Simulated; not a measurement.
# Al(111) with 4 layers of random Al-Au, 2x2: scattering by chemical disorder, part 2 of 2

Aim: the residual resistivity of a random alloy, from Al(111) with 4 layers of random Al-Au, 2x2 and longer regions.

unnamed code; plane-wave DFT, PBE, PAW files; ballistic transport by layer matching (Landauer), zero bias; PAW set soft_1.

So far. Step 3 (With 8 alloy layers): Over the solved energies the transmission per spin lies between 2.42 and 2.51, out of 5.49 channels of the lead on average (up to 5.59).

### 4. With 12 alloy layers

In 12 layers a share of 0.25 of the sites is given to Au at random. A fresh draw is used; the growth of the resistance with length is what counts.

System of this step: Al(111) with 12 layers of random Al-Au, 2x2. The cell holds 72 atoms: 60 Al and 12 Au. Its edges and angles: a = 5.725 Å, b = 5.725 Å, c = 42.068 Å, α = 90.0°, β = 90.0°, γ = 120.0°. It derives from Al. Regions: lead, 24 atoms (24 Al); scattering region, 48 atoms (36 Al and 12 Au). The structure is stacked along c, and the current runs across the ab planes.

The input, input.yaml:

```yaml
crystal:
  lattice:
    - [5.7246940741, 0.0, 0.0]
    - [-2.862347037, 4.957730497, 0.0]
    - [0.0, 0.0, 42.0677382451]
  atoms:
    - { symbol: Al, position: [0.0, 0.0, 0.0277777778] }
    - { symbol: Al, position: [0.0, 0.5, 0.0277777778] }
    - { symbol: Al, position: [0.5, 0.0, 0.0277777778] }
    - { symbol: Al, position: [0.5, 0.5, 0.0277777778] }
    - { symbol: Al, position: [0.1666666667, 0.3333333333, 0.0833333333] }
    - { symbol: Al, position: [0.1666666667, 0.8333333333, 0.0833333333] }
    - { symbol: Al, position: [0.6666666667, 0.3333333333, 0.0833333333] }
    - { symbol: Al, position: [0.6666666667, 0.8333333333, 0.0833333333] }
    - { symbol: Al, position: [0.3333333333, 0.1666666667, 0.1388888889] }
    - { symbol: Al, position: [0.3333333333, 0.6666666667, 0.1388888889] }
    - { symbol: Al, position: [0.8333333333, 0.1666666667, 0.1388888889] }
    - { symbol: Al, position: [0.8333333333, 0.6666666667, 0.1388888889] }
    - { symbol: Al, position: [0.0, 0.0, 0.1944444444] }
    - { symbol: Al, position: [0.0, 0.5, 0.1944444444] }
    - { symbol: Al, position: [0.5, 0.0, 0.1944444444] }
    - { symbol: Al, position: [0.5, 0.5, 0.1944444444] }
    - { symbol: Al, position: [0.1666666667, 0.3333333333, 0.25] }
    - { symbol: Al, position: [0.1666666667, 0.8333333333, 0.25] }
    - { symbol: Au, position: [0.6666666667, 0.3333333333, 0.25] }
    - { symbol: Al, position: [0.6666666667, 0.8333333333, 0.25] }
    - { symbol: Au, position: [0.3333333333, 0.1666666667, 0.3055555556] }
    - { symbol: Au, position: [0.3333333333, 0.6666666667, 0.3055555556] }
    - { symbol: Al, position: [0.8333333333, 0.1666666667, 0.3055555556] }
    - { symbol: Al, position: [0.8333333333, 0.6666666667, 0.3055555556] }
    - { symbol: Al, position: [0.0, 0.0, 0.3611111111] }
    - { symbol: Au, position: [0.0, 0.5, 0.3611111111] }
    - { symbol: Al, position: [0.5, 0.0, 0.3611111111] }
    - { symbol: Al, position: [0.5, 0.5, 0.3611111111] }
    - { symbol: Au, position: [0.1666666667, 0.3333333333, 0.4166666667] }
    - { symbol: Al, position: [0.1666666667, 0.8333333333, 0.4166666667] }
    - { symbol: Au, position: [0.6666666667, 0.3333333333, 0.4166666667] }
    - { symbol: Al, position: [0.6666666667, 0.8333333333, 0.4166666667] }
    - { symbol: Al, position: [0.3333333333, 0.1666666667, 0.4722222222] }
    - { symbol: Al, position: [0.3333333333, 0.6666666667, 0.4722222222] }
    - { symbol: Au, position: [0.8333333333, 0.1666666667, 0.4722222222] }
    - { symbol: Al, position: [0.8333333333, 0.6666666667, 0.4722222222] }
    - { symbol: Al, position: [0.0, 0.0, 0.5277777778] }
    - { symbol: Al, position: [0.0, 0.5, 0.5277777778] }
    - { symbol: Al, position: [0.5, 0.0, 0.5277777778] }
    - { symbol: Al, position: [0.5, 0.5, 0.5277777778] }
    - { symbol: Al, position: [0.1666666667, 0.3333333333, 0.5833333333] }
    - { symbol: Al, position: [0.1666666667, 0.8333333333, 0.5833333333] }
    - { symbol: Al, position: [0.6666666667, 0.3333333333, 0.5833333333] }
    - { symbol: Al, position: [0.6666666667, 0.8333333333, 0.5833333333] }
    - { symbol: Au, position: [0.3333333333, 0.1666666667, 0.6388888889] }
    - { symbol: Al, position: [0.3333333333, 0.6666666667, 0.6388888889] }
    - { symbol: Au, position: [0.8333333333, 0.1666666667, 0.6388888889] }
    - { symbol: Al, position: [0.8333333333, 0.6666666667, 0.6388888889] }
    - { symbol: Al, position: [0.0, 0.0, 0.6944444444] }
    - { symbol: Au, position: [0.0, 0.5, 0.6944444444] }
    - { symbol: Al, position: [0.5, 0.0, 0.6944444444] }
    - { symbol: Au, position: [0.5, 0.5, 0.6944444444] }
    - { symbol: Al, position: [0.1666666667, 0.3333333333, 0.75] }
    - { symbol: Al, position: [0.1666666667, 0.8333333333, 0.75] }
    - { symbol: Al, position: [0.6666666667, 0.3333333333, 0.75] }
    - { symbol: Au, position: [0.6666666667, 0.8333333333, 0.75] }
    - { symbol: Al, position: [0.3333333333, 0.1666666667, 0.8055555556] }
    - { symbol: Al, position: [0.3333333333, 0.6666666667, 0.8055555556] }
    - { symbol: Al, position: [0.8333333333, 0.1666666667, 0.8055555556] }
    - { symbol: Al, position: [0.8333333333, 0.6666666667, 0.8055555556] }
    - { symbol: Al, position: [0.0, 0.0, 0.8611111111] }
    - { symbol: Al, position: [0.0, 0.5, 0.8611111111] }
    - { symbol: Al, position: [0.5, 0.0, 0.8611111111] }
    - { symbol: Al, position: [0.5, 0.5, 0.8611111111] }
    - { symbol: Al, position: [0.1666666667, 0.3333333333, 0.9166666667] }
    - { symbol: Al, position: [0.1666666667, 0.8333333333, 0.9166666667] }
    - { symbol: Al, position: [0.6666666667, 0.3333333333, 0.9166666667] }
    - { symbol: Al, position: [0.6666666667, 0.8333333333, 0.9166666667] }
    - { symbol: Al, position: [0.3333333333, 0.1666666667, 0.9722222222] }
    - { symbol: Al, position: [0.3333333333, 0.6666666667, 0.9722222222] }
    - { symbol: Al, position: [0.8333333333, 0.1666666667, 0.9722222222] }
    - { symbol: Al, position: [0.8333333333, 0.6666666667, 0.9722222222] }
kpoints:
  mp_grid: { grid: [5, 5, 1] }
hamiltonian:
  xc: pbe
  pseudopotentials: { kind: paw, paw: { folder: soft_1 } }
scf:
  occupations: { method: fermi_dirac, width: 0.1 }
output:
  transmission:
    leads: [[0, 4]]
    kmesh: [10, 10]
    e_range: [-0.05, 0.05]
    de: 0.05
  write_potential: true
  write_density: true
  volumetric_format: npy
```

Launch:

```bash
> dft run input.yaml --threads 4 --pin off --max-ram 15360MiB --backend cpu --events-out ev --progress --plain --runs-dir out
```

Numbers of over 12 decimals in the logs are rounded to 6 here.

Log:

```text
[...]
Crystal: 72 atoms, lattice volume = 1193.945 Å³
Basis set: ecut = 420 eV, 23469 PW (Γ)
Bands: 276, of which v1, the nominal top of the filled ones, is band 204 counted from 1 (203 counted from 0)
Symmetry: 1 space group operations
[...]
k-points: 13 of 25 (time reversal used)
[...]
SCF iter   1: F=—  HF=-190192.740335 eV  |F-HF|=—  |Δ(HF+E_count)|=         —  Δρ=2.00e-1  dr2=6.18e3  ethr=3.10e-3  ⟨swp⟩=6.9  Hψ=15615  notcnv=0  defer=64
[...]
SCF iter  12: F=-190070.629045 eV  HF=-190070.629046 eV  |F-HF|=5.56e-8  |Δ(HF+E_count)|=   5.91e-9  Δρ=1.31e-6  dr2=6.21e-8  ethr=2.45e-11  ⟨swp⟩=14.2  Hψ=18683  notcnv=0
SCF 1 converged in 12 iterations: F = -190070.629045 eV  dr2 = 6.21e-8
[...]
transmission: 282 of 2808 steps passed
transmission: 562 of 2808 steps passed
[...]
transmission: 2808 of 2808 steps passed
SCF converged after 12 iterations
Free energy (F): -190070.629045 eV
[...]
Internal energy: -190069.609206 eV  (E = F + TS)
E sigma→0 (E₀):  -190070.119126 eV
Entropy (-TS):   -1.019840 eV (-14.164 meV/atom)
Fermi energy:    10.370140 eV
[...]
--- Band table (eV; the first three rows and the last of 13) ---
  k-point 0: bands = [... 200 lower, 9.1749, 9.2194, 9.2579, 9.3140, 9.4297, 9.4865, 9.5779, 9.7467, ... 68 higher]
  k-point 1: bands = [... 200 lower, 9.5367, 9.6237, 9.7110, 9.8277, 9.8600, 9.9250, 9.9444, 10.1046, ... 68 higher]
  k-point 2: bands = [... 200 lower, 10.4555, 10.4823, 10.5002, 10.5486, 10.5966, 10.6235, 10.6485, 10.7453, ... 68 higher]
  k-point 12: bands = [... 200 lower, 10.2097, 10.2947, 10.4226, 10.4290, 10.4492, 10.4883, 10.5407, 10.5670, ... 68 higher]
--- Transmission ---
  basis      : 253 plane waves across, 54 finite elements along
  points     : 52, standing for a mesh of 10 x 10
[...]
channels       : 5.530000e0 a spin
[...]
junction   : crystal 0 to crystal 0, 0.70 to 40.43 Å
    transmission   : 2.290110e0 a spin
[...]
```

The job ended after 12 min (4 threads of Arm Neoverse V2, shared host; peak memory 7.1 GiB).

Numbers from this step:

```
free energy                                    : -190070.6290 eV
energy at zero smearing                        : -190070.1191 eV
Fermi energy                                   : 10.37 eV
transmission per spin nearest the Fermi level  : 2.290
open channels per spin nearest the Fermi level : 5.53
step of the lead's potential                   : 18.6 meV
```

Per spin. The transmission, zone mean by energy, zero at the Fermi level:

```
energy (eV)  transmission, zone mean
    -0.0500                     2.22
     0.0000                     2.29
     0.0500                     2.29
```

Over the solved energies the transmission per spin lies between 2.22 and 2.29, out of 5.47 channels of the lead on average (up to 5.59).

### 5. Resistance against length

This step: plane-wave DFT, PBE, PAW files; ballistic transport by layer matching (Landauer), zero bias; residual resistivity from the slope of the area resistance, atoms on the host's lattice; PAW set soft_1.

Numbers from this step:

| Item | Value |
| --- | --- |
| resistivity | 23.06 µΩ cm |
| intercept | 0.3265 fΩ m² |
| scatter about the fit | 0.03835 fΩ m² |

Resistance, by row:

```
run  length (Å)      T  channels N  RA (fΩ m²)
 n4       9.348  3.073        5.41       0.515
 n8        18.7  2.477        5.49      0.8119
n12       28.05  2.267        5.47      0.9461
```

The area resistance by length of the alloy:

```
length of the alloy (Å)  area resistance (fΩ m²)
                   9.35                    0.515
                  18.70                    0.812
                  28.05                    0.946
```

The area resistance goes from 0.51 to 0.95 fΩ m² between 9.3 and 28.0 Å, a slope of 23 µΩ cm.

By hand from the end points: (0.9461 − 0.5150) fΩ m² / (28.05 − 9.35) Å = 23 µΩ cm, since 1 fΩ m² per Å is 1000 µΩ cm.

### 6. What came out

```yaml
resistivity_from_the_slope: 23.1 µΩ cm
area_resistance_over_9p35_a: 0.515 fΩ m²
area_resistance_over_18p7_a: 0.812 fΩ m²
area_resistance_over_28p0_a: 0.946 fΩ m²
```

What this shows: The slope gives 23 µΩ cm. The points scatter by 0.038 fΩ m² about the line, with one random draw a length in a 2x2 cell, so the slope is a rough value. The lead's own channel count moves between the runs (5.41, 5.49 and 5.47), which shifts RA and the slope too. Read with a model of isotropic scattering on a spherical Fermi surface and the lead's 1.5×10¹⁵ S/m², this slope means a mean free path near 23 Å; over these lengths the model's slope is within 3 % of its bulk resistivity. The atoms sit on the host's lattice, so scattering by size misfit is left out. Spin-orbit coupling is left out, which matters for Au. A lead's potential steps by up to 26 meV from period to period, which the log calls too much, so longer leads could move the result.

[Logs are printed without paths, hosts, clocks, repeated set-up lines and the standing remarks that a program may print on its own settings, such as how far it seeks lower states.]

[Hosts, paths, dates, database ids (printed as entryN), source tags and the programs' standing remarks are cut or masked in the printed files.]
